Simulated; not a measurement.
# Sn wire along [100], 89 atoms a period, H-terminated: bands by functional

Wanted: the relaxed geometry and the bands of the Sn wire along [100], 89 atoms a period, H-terminated.

Calculated with an electronic-structure code; DFT PBE, plane waves, PAW; relaxation of a wire's period; PAW set soft_1, in the first sound run; inputs show where later runs differ.

### Step 1. The starting structure

The cell holds 133 atoms: 89 Sn and 44 H. Its edges and angles: a = 32.096 Å, b = 32.096 Å, c = 6.650 Å, α = 90.0°, β = 90.0°, γ = 90.0°. Vacuum lies along a and b. The structure's axis is c.

### Step 2. Relaxation of atoms and period

Band widths follow the bond lengths, so the wire is relaxed first. The atoms and the third cell vector are free; the box across stays fixed as vacuum. A Fermi-Dirac smearing is set since the result may be a metal. The pressure printed is a third of the stress's trace over the whole box, vacuum included; only the stress along the axis is relaxed.

input.yaml reads:

```yaml
crystal:
  lattice:
    - [32.096, 0.0, 0.0]
    - [0.0, 32.096, 0.0]
    - [0.0, 0.0, 6.65]
  atoms:
    - { symbol: Sn, position: [0.18920934, 0.396400267, 0.0] }
    - { symbol: Sn, position: [0.18920934, 0.603591194, 0.0] }
    - { symbol: Sn, position: [0.292804803, 0.292804803, 0.0] }
    - { symbol: Sn, position: [0.292804803, 0.499995731, 0.0] }
    - { symbol: Sn, position: [0.292804803, 0.707186658, 0.0] }
    - { symbol: Sn, position: [0.396400267, 0.18920934, 0.0] }
    - { symbol: Sn, position: [0.396400267, 0.396400267, 0.0] }
    - { symbol: Sn, position: [0.396400267, 0.603591194, 0.0] }
    - { symbol: Sn, position: [0.396400267, 0.810782121, 0.0] }
    - { symbol: Sn, position: [0.499995731, 0.292804803, 0.0] }
    - { symbol: Sn, position: [0.499995731, 0.499995731, 0.0] }
    - { symbol: Sn, position: [0.499995731, 0.707186658, 0.0] }
    - { symbol: Sn, position: [0.603591194, 0.18920934, 0.0] }
    - { symbol: Sn, position: [0.603591194, 0.396400267, 0.0] }
    - { symbol: Sn, position: [0.603591194, 0.603591194, 0.0] }
    - { symbol: Sn, position: [0.603591194, 0.810782121, 0.0] }
    - { symbol: Sn, position: [0.707186658, 0.292804803, 0.0] }
    - { symbol: Sn, position: [0.707186658, 0.499995731, 0.0] }
    - { symbol: Sn, position: [0.707186658, 0.707186658, 0.0] }
    - { symbol: Sn, position: [0.810782121, 0.396400267, 0.0] }
    - { symbol: Sn, position: [0.810782121, 0.603591194, 0.0] }
    - { symbol: H, position: [0.105932203, 0.520314058, 0.098065719] }
    - { symbol: H, position: [0.209527667, 0.209527667, 0.098065719] }
    - { symbol: H, position: [0.479677403, 0.894059258, 0.098065719] }
    - { symbol: H, position: [0.520314058, 0.105932203, 0.098065719] }
    - { symbol: H, position: [0.790463794, 0.790463794, 0.098065719] }
    - { symbol: H, position: [0.894059258, 0.479677403, 0.098065719] }
    - { symbol: H, position: [0.157729935, 0.364920862, 0.151934281] }
    - { symbol: H, position: [0.364920862, 0.157729935, 0.151934281] }
    - { symbol: H, position: [0.635070599, 0.842261526, 0.151934281] }
[... 97 atom lines left out ...]
    - { symbol: H, position: [0.105932203, 0.479677403, 0.901934281] }
    - { symbol: H, position: [0.209527667, 0.790463794, 0.901934281] }
    - { symbol: H, position: [0.479677403, 0.105932203, 0.901934281] }
    - { symbol: H, position: [0.520314058, 0.894059258, 0.901934281] }
    - { symbol: H, position: [0.790463794, 0.209527667, 0.901934281] }
    - { symbol: H, position: [0.894059258, 0.520314058, 0.901934281] }
kpoints:
  mp_grid: { grid: [1, 1, 13] }
scf:
  occupations: { method: fermi_dirac, width: 0.05 }
hamiltonian:
  xc: pbe
  pseudopotentials: { kind: paw, paw: { folder: soft_1 } }
relax:
  cell: { fix: [a, b, alpha, beta, gamma] }
  max_steps: 45
  f_tol: 0.03
```

Started as:

```bash
$ dft run input.yaml --threads 16 --pin off --max-ram 61440MiB --backend cuda --events-out ev --progress --plain --runs-dir out --max-vram 78GiB
```

Numbers of over 12 decimals in the logs are rounded to 6 here.

The program printed:

```text
Engine: dft, aarch64-unknown-linux-gnu
Pseudopotentials: kind: paw
Pseudopotential: Sn, paw, valence charge 14, recommended cutoff 420 eV (normal), soft_1/Sn.paw
Pseudopotential: H, paw, valence charge 1, recommended cutoff 420 eV (normal), soft_1/H.paw
Functional definition: PBE
  parameter kappa = 0.804
  parameter beta = 0.066725
  exchange = pbe_x(kappa = kappa, mu = beta*pi^2/3)
  correlation = pbe_c(beta = beta)
[...]
Crystal: 133 atoms, lattice volume = 6850.519 Å³
Basis set: ecut = 420 eV, 133823 PW (Γ), exchange–correlation on 432×432×90 points (8 copies of the dense FFT grid, shifted against one another)
Bands: 778, of which v1, the nominal top of the filled ones, is band 645 counted from 1 (644 counted from 0)
Symmetry: 8 space group operations
Space group: P-42m (ITA 111), of the structure as read, at distance tolerance 1.9e-4 Å
k-points: 7 of 13
Non-local potential: Sn, projectors of the file, l = 0: 2, l = 1: 2, l = 2: 2, l = 3: 1
Non-local potential: H, projectors of the file, l = 0: 2, l = 1: 1
PAW form: soft (Blöchl's): semilocal exchange-correlation on the pseudo side does not see the compensation charge
PAW one-centre angular grid: Sn, 590 points (default); XC on 64 Gauss nodes
PAW one-centre angular grid: H, 110 points (default); XC on 64 Gauss nodes
Initial density: superposition of atomic densities (neutral atoms: chi_scale 0, normalization atom)
Initial wavefunctions: pseudopotential atomic-orbital guess
[...]
Functional: x = pbe(κ = 0.804, μ = 0.219515), c = pbe(β = 0.066725)
SCF iter   1: F=—  HF=-536853.219513 eV  |F-HF|=—  |Δ(HF+E_count)|=         —  Δρ=2.63e-2  dr2=5.25e1  ethr=3.10e-3  ⟨swp⟩=7.0  Hψ=19233  notcnv=0  defer=389
preconditioner: auto → LDOS  [insulator: Δε(μ)=0.383 eV  Ē_g=18.720 eV  σ=0.050 eV  W_gap=0.64  n_scr=1024 (ndim 8)  ℏωp=16.1 eV  f_vac=0.437  D(μ)=2.34/eV (n_scr^D=4)  ε∞_Penn≈1.7  β→1.0]
SCF iter   2: F=—  HF=-536856.069666 eV  |F-HF|=—  |Δ(HF+E_count)|=    2.85e0  Δρ=1.75e-2  dr2=9.51e1  ethr=3.10e-3  ⟨swp⟩=4.0  Hψ=8490  notcnv=0  defer=780
preconditioner: auto → Resta (q_TF=auto, 2.066 Å⁻¹)  ε∞=1.7  [insulator: Δε(μ)=0.478 eV  Ē_g=19.111 eV  σ=0.050 eV  W_gap=0.98  n_scr=1024 (ndim 8)  ℏωp=16.1 eV  f_vac=0.473  D(μ)=0.24/eV (n_scr^D=0)  ε∞_Penn≈1.7  vacuum switching on, ρ_ref=2.6e-2 e/Å³  β→0.5]
[...]
SCF 1 converged in 15 iterations: F = -536840.475508 eV  dr2 = 1.67e-8
  greatest PAW one-centre occupation: 0.991 electrons in one spin orbital (limit 2), on the Sn atom at site 71 (counted from 0), in its partial waves of l = 2
relax step   1: F+E_penalty+E_count = -536840.47550758 eV  Δ(F+E_penalty+E_count) = +0.000e0 eV  max|allowed force component| = 2.092e-1 eV/Å  Δτ_max = 0.0000 Å  P = -0.234 GPa  Ω = 6850.519 Å³  fix = [a, b, alpha, beta, gamma]  reactions: a -0.254, b -0.254 GPa  (15 SCF iters, dr2 threshold 1.00e-7 eV, accepted)
[...]
Crystal: 133 atoms, lattice volume = 6838.729 Å³
Basis set: ecut = 420 eV, 133503 PW (Γ), exchange–correlation on 432×432×90 points (8 copies of the dense FFT grid, shifted against one another)
[...]
SCF 2 converged in 9 iterations: F = -536839.996303 eV  dr2 = 1.18e-6
  greatest PAW one-centre occupation: 0.991 electrons in one spin orbital (limit 2), on the Sn atom at site 7 (counted from 0), in its partial waves of l = 2
relax step   2: F+E_penalty+E_count = -536839.99630350 eV  Δ(F+E_penalty+E_count) = +4.792e-1 eV  max|allowed force component| = 7.283e-1 eV/Å  Δτ_max = 0.1932 Å  P = +0.245 GPa  Ω = 6838.729 Å³  energy of the carried Pulay correction = +9.480e-4 eV  fix = [a, b, alpha, beta, gamma]  (9 SCF iters, dr2 threshold 2.74e-6 eV, rejected (line search))
[...]
Crystal: 133 atoms, lattice volume = 6853.851 Å³
[...]
SCF 3 converged in 14 iterations: F = -536840.881501 eV  dr2 = 5.31e-10
[...]
relax step   3: F+E_penalty+E_count = -536840.88150077 eV  Δ(F+E_penalty+E_count) = -4.060e-1 eV  max|allowed force component| = 7.187e-2 eV/Å  Δτ_max = 0.0941 Å  P = -0.078 GPa  Ω = 6853.851 Å³  energy of the carried Pulay correction = -2.676e-4 eV  fix = [a, b, alpha, beta, gamma]  reactions: a -0.094, b -0.094 GPa  (14 SCF iters, accepted)
[...]
Crystal: 133 atoms, lattice volume = 6852.647 Å³
[...]
SCF 4 converged in 10 iterations: F = -536840.987105 eV  dr2 = 4.02e-8
[...]
SCF 5 converged in 11 iterations: F = -536841.063567 eV  dr2 = 5.63e-8
[...]
SCF 6 converged in 10 iterations: F = -536840.990457 eV  dr2 = 1.18e-7
[...]
SCF 7 converged in 14 iterations: F = -536841.087173 eV  dr2 = 1.10e-9
[...]
SCF 8 converged in 12 iterations: F = -536841.092441 eV  dr2 = 7.68e-10
[...]
SCF 9 converged in 7 iterations: F = -536841.092933 eV  dr2 = 2.94e-10
[...]
SCF converged after 7 iterations
[...]
- { symbol: Sn, position: [0.396285, 0.707422, 0.499364] }
    - { symbol: Sn, position: [0.5, 0.189992, 0.500000] }
    - { symbol: Sn, position: [0.5, 0.396411, 0.500000] }
    - { symbol: Sn, position: [0.5, 0.603589, 0.500000] }
    - { symbol: Sn, position: [0.5, 0.810008, 0.500000] }
    - { symbol: Sn, position: [0.603715, 0.292578, 0.499364] }
    - { symbol: Sn, position: [0.603589, 0.5, 0.500000] }
    - { symbol: Sn, position: [0.603715, 0.707422, 0.500636] }
    - { symbol: Sn, position: [0.710334, 0.191477, 0.479570] }
    - { symbol: Sn, position: [0.707422, 0.396285, 0.499364] }
    - { symbol: Sn, position: [0.707422, 0.603715, 0.500636] }
    - { symbol: Sn, position: [0.710334, 0.808523, 0.520430] }
    - { symbol: Sn, position: [0.808523, 0.289666, 0.479570] }
    - { symbol: Sn, position: [0.810008, 0.5, 0.500000] }
    - { symbol: Sn, position: [0.808523, 0.710334, 0.520430] }
    - { symbol: H, position: [0.113528, 0.411892, 0.571947] }
    - { symbol: H, position: [0.411892, 0.113528, 0.571947] }
    - { symbol: H, position: [0.588108, 0.886472, 0.571947] }
    - { symbol: H, position: [0.886472, 0.588108, 0.571947] }
    - { symbol: H, position: [0.166349, 0.255638, 0.683438] }
    - { symbol: H, position: [0.153061, 0.682868, 0.606057] }
    - { symbol: H, position: [0.255638, 0.166349, 0.683438] }
    - { symbol: H, position: [0.317132, 0.846939, 0.606057] }
    - { symbol: H, position: [0.682868, 0.153061, 0.606057] }
    - { symbol: H, position: [0.744362, 0.833651, 0.683438] }
    - { symbol: H, position: [0.846939, 0.317132, 0.606057] }
    - { symbol: H, position: [0.833651, 0.744362, 0.683438] }
    - { symbol: Sn, position: [0.139710, 0.445463, 0.732676] }
    - { symbol: Sn, position: [0.241751, 0.344573, 0.753908] }
    - { symbol: Sn, position: [0.241486, 0.551289, 0.750536] }
    - { symbol: Sn, position: [0.242462, 0.757538, 0.742922] }
    - { symbol: Sn, position: [0.344573, 0.241751, 0.753908] }
    - { symbol: Sn, position: [0.344600, 0.448070, 0.749240] }
    - { symbol: Sn, position: [0.345091, 0.654909, 0.747690] }
    - { symbol: Sn, position: [0.445463, 0.139710, 0.732676] }
    - { symbol: Sn, position: [0.448070, 0.344600, 0.749240] }
    - { symbol: Sn, position: [0.448235, 0.551765, 0.750253] }
    - { symbol: Sn, position: [0.448711, 0.758514, 0.750536] }
    - { symbol: Sn, position: [0.551289, 0.241486, 0.750536] }
    - { symbol: Sn, position: [0.551765, 0.448235, 0.750253] }
    - { symbol: Sn, position: [0.551930, 0.655400, 0.749240] }
    - { symbol: Sn, position: [0.554537, 0.860290, 0.732676] }
    - { symbol: Sn, position: [0.654909, 0.345091, 0.747690] }
    - { symbol: Sn, position: [0.655400, 0.551930, 0.749240] }
    - { symbol: Sn, position: [0.655427, 0.758249, 0.753908] }
    - { symbol: Sn, position: [0.757538, 0.242462, 0.742922] }
    - { symbol: Sn, position: [0.758514, 0.448711, 0.750536] }
    - { symbol: Sn, position: [0.758249, 0.655427, 0.753908] }
    - { symbol: Sn, position: [0.860290, 0.554537, 0.732676] }
    - { symbol: H, position: [0.158948, 0.633122, 0.856200] }
    - { symbol: H, position: [0.366878, 0.841052, 0.856200] }
    - { symbol: H, position: [0.633122, 0.158948, 0.856200] }
    - { symbol: H, position: [0.841052, 0.366878, 0.856200] }
    - { symbol: H, position: [0.102037, 0.472931, 0.864228] }
    - { symbol: H, position: [0.211094, 0.788906, 0.893647] }
    - { symbol: H, position: [0.472931, 0.102037, 0.864228] }
    - { symbol: H, position: [0.527069, 0.897963, 0.864228] }
    - { symbol: H, position: [0.788906, 0.211094, 0.893647] }
    - { symbol: H, position: [0.897963, 0.527069, 0.864228] }
```

The job ended after 2.2 min (1 × NVIDIA GB200 with 16 threads of Arm Neoverse V2, shared host; peak memory 2.6 GiB; 6.2 min of CPU time).

The steps of the relaxation:

| step | energy less that of the first step (eV) | largest force component (eV/Å) | pressure (GPa) | volume (Å³) |
| --- | --- | --- | --- | --- |
| 1 | 0.0000 | 0.2092 | -0.23 | 6850.52 |
| 2 | 0.4792 | 0.7283 | 0.25 | 6838.73 |
| 3 | -0.4060 | 0.0719 | -0.08 | 6853.85 |
| 4 | -0.5116 | 0.0401 | -0.02 | 6852.65 |
| 5 | -0.5881 | 0.0743 | -0.01 | 6862.58 |
| 6 | -0.5149 | 0.1544 | 0.02 | 6847.96 |
| 7 | -0.6117 | 0.0058 | 0.00 | 6858.97 |
| 8 | -0.6169 | 0.0260 | 0.00 | 6857.40 |
| 9 | -0.6174 | 0.0260 | 0.00 | 6857.40 |

Relaxation steps 2, 6 were tried and not accepted.

Forces are held to the 8 operations that the run works with; a distortion that breaks them can't arise in this run.

| cell as run | before | after | change |
| --- | --- | --- | --- |
| c (Å) | 6.650 | 6.657 | +0.1 % |

The atoms that moved most (Å, along periodic axes as changes of fractional coordinates times the final cell, across vacuum about the mean position):

| atom | dx | dy | dz | length |
| --- | --- | --- | --- | --- |
| H61 | 0.150 | 0.230 | 0.305 | 0.411 |
| H58 | 0.230 | 0.150 | 0.305 | 0.411 |
| H98 | 0.230 | -0.150 | -0.305 | 0.411 |
| H95 | -0.150 | 0.230 | -0.305 | 0.411 |
| H100 | 0.150 | -0.230 | -0.305 | 0.411 |
| H97 | -0.230 | 0.150 | -0.305 | 0.411 |
| H54 | -0.150 | -0.230 | 0.305 | 0.411 |
| H57 | -0.230 | -0.150 | 0.305 | 0.411 |

Numbers from this step:

* energy at zero smearing: -536841.0918 eV
* cell length along the wire: 6.657 Å

The cell's length comes to 6.657 Å with spin left out.

### Step 3. The wire at its relaxed period

This step: DFT PBE, plane waves, PAW; bands of a perfect wire; PAW set soft_1.

At the relaxed period the bands are computed along the axis; those that cross an energy going forward count the channels that a perfect wire would open there.

input.yaml reads:

```yaml
crystal:
  lattice:
    - [32.096, 0.0, 0.0]
    - [0.0, 32.096, 0.0]
    - [0.0, 0.0, 6.6566797005]
  atoms:
    - { symbol: Sn, position: [0.190840165, 0.397969808, 0.993887429] }
    - { symbol: Sn, position: [0.190840165, 0.602030192, 0.006112571] }
    - { symbol: Sn, position: [0.293532737, 0.293532737, 0.004703229] }
    - { symbol: Sn, position: [0.293468721, 0.5, 0.0] }
    - { symbol: Sn, position: [0.293532737, 0.706467263, 0.995296771] }
    - { symbol: Sn, position: [0.397969808, 0.190840165, 0.993887429] }
    - { symbol: Sn, position: [0.396489982, 0.396489982, 0.999510304] }
    - { symbol: Sn, position: [0.396489982, 0.603510018, 0.000489696] }
    - { symbol: Sn, position: [0.397969808, 0.809159835, 0.006112571] }
    - { symbol: Sn, position: [0.5, 0.293468721, 0.0] }
    - { symbol: Sn, position: [0.5, 0.5, 0.0] }
    - { symbol: Sn, position: [0.5, 0.706531279, 0.0] }
    - { symbol: Sn, position: [0.602030192, 0.190840165, 0.006112571] }
    - { symbol: Sn, position: [0.603510018, 0.396489982, 0.000489696] }
    - { symbol: Sn, position: [0.603510018, 0.603510018, 0.999510304] }
    - { symbol: Sn, position: [0.602030192, 0.809159835, 0.993887429] }
    - { symbol: Sn, position: [0.706467263, 0.293532737, 0.995296771] }
    - { symbol: Sn, position: [0.706531279, 0.5, 0.0] }
    - { symbol: Sn, position: [0.706467263, 0.706467263, 0.004703229] }
    - { symbol: Sn, position: [0.809159835, 0.397969808, 0.006112571] }
    - { symbol: Sn, position: [0.809159835, 0.602030192, 0.993887429] }
    - { symbol: H, position: [0.102037167, 0.52706885, 0.135772172] }
    - { symbol: H, position: [0.211093976, 0.211093976, 0.106353077] }
    - { symbol: H, position: [0.47293115, 0.897962833, 0.135772172] }
    - { symbol: H, position: [0.52706885, 0.102037167, 0.135772172] }
    - { symbol: H, position: [0.788906024, 0.788906024, 0.106353077] }
    - { symbol: H, position: [0.897962833, 0.47293115, 0.135772172] }
    - { symbol: H, position: [0.158947978, 0.366877604, 0.143800139] }
    - { symbol: H, position: [0.366877604, 0.158947978, 0.143800139] }
    - { symbol: H, position: [0.633122396, 0.841052022, 0.143800139] }
[... 97 atom lines left out ...]
    - { symbol: H, position: [0.102037167, 0.47293115, 0.864227828] }
    - { symbol: H, position: [0.211093976, 0.788906024, 0.893646923] }
    - { symbol: H, position: [0.47293115, 0.102037167, 0.864227828] }
    - { symbol: H, position: [0.52706885, 0.897962833, 0.864227828] }
    - { symbol: H, position: [0.788906024, 0.211093976, 0.893646923] }
    - { symbol: H, position: [0.897962833, 0.52706885, 0.864227828] }
kpoints:
  mp_grid: { grid: [1, 1, 13] }
  band_path: { path: ["Γ", Z], npoints: 90 }
scf:
  occupations: { method: fermi_dirac, width: 0.05 }
hamiltonian:
  xc: pbe
  pseudopotentials: { kind: paw, paw: { folder: soft_1 } }
output:
  dos: { e_range: [-5, 4] }
  write_potential: true
  write_density: true
  volumetric_format: npy
```

The program printed:

```text
[...]
Crystal: 133 atoms, lattice volume = 6857.400 Å³
Basis set: ecut = 420 eV, 133919 PW (Γ)
Bands: 778, of which v1, the nominal top of the filled ones, is band 645 counted from 1 (644 counted from 0)
Symmetry: 8 space group operations
[...]
k-points: 7 of 13
[...]
SCF iter   1: F=—  HF=-536854.142929 eV  |F-HF|=—  |Δ(HF+E_count)|=         —  Δρ=2.66e-2  dr2=5.31e1  ethr=3.10e-3  ⟨swp⟩=6.9  Hψ=22272  notcnv=0  defer=141
[...]
SCF iter   6: F=—  HF=-536841.088877 eV  |F-HF|=—  |Δ(HF+E_count)|=   1.33e-1  Δρ=9.17e-4  dr2=1.85e-1  ethr=1.79e-4  ⟨swp⟩=4.3  Hψ=6740  notcnv=0  defer=711
[...]
SCF iter  13: F=—  HF=-536841.093803 eV  |F-HF|=—  |Δ(HF+E_count)|=   5.72e-7  Δρ=1.58e-6  dr2=3.12e-7  ethr=6.59e-11  ⟨swp⟩=2.0  Hψ=6127  notcnv=0  defer=711
[...]
SCF iter  15: F=-536841.093803 eV  HF=-536841.093803 eV  |F-HF|=3.40e-8  |Δ(HF+E_count)|=   2.56e-9  Δρ=3.68e-7  dr2=4.54e-8  ethr=7.75e-12  ⟨swp⟩=13.9  Hψ=21012  notcnv=0
SCF 1 converged in 15 iterations: F = -536841.093803 eV  dr2 = 4.54e-8
[...]
NSCF: frozen V_eff on 91 k-points
[...]
SCF converged after 15 iterations
[...]
```

Wall time 2.7 min (1 × NVIDIA GB200 with 16 threads); peak memory 13 GiB.

In the SCF lines HF is the Harris–Foulkes energy and dr2 the Hartree energy of the density residual, in eV; the loop may stop once dr2 is under the threshold and the program's other checks hold. Hψ counts applications of the Hamiltonian.

This step gave:

```yaml
energy_at_zero_smearing: -536841.0927 eV
band_gap: 0.4137 eV
```

(Part 1 of 2 ends here.)

[Logs are printed without paths, hosts, clocks, repeated set-up lines and the standing remarks that a program may print on its own settings, such as how far it seeks lower states.]

[Hosts, paths, dates, database ids (printed as entryN), source tags and the programs' standing remarks are cut or masked in the printed files.]
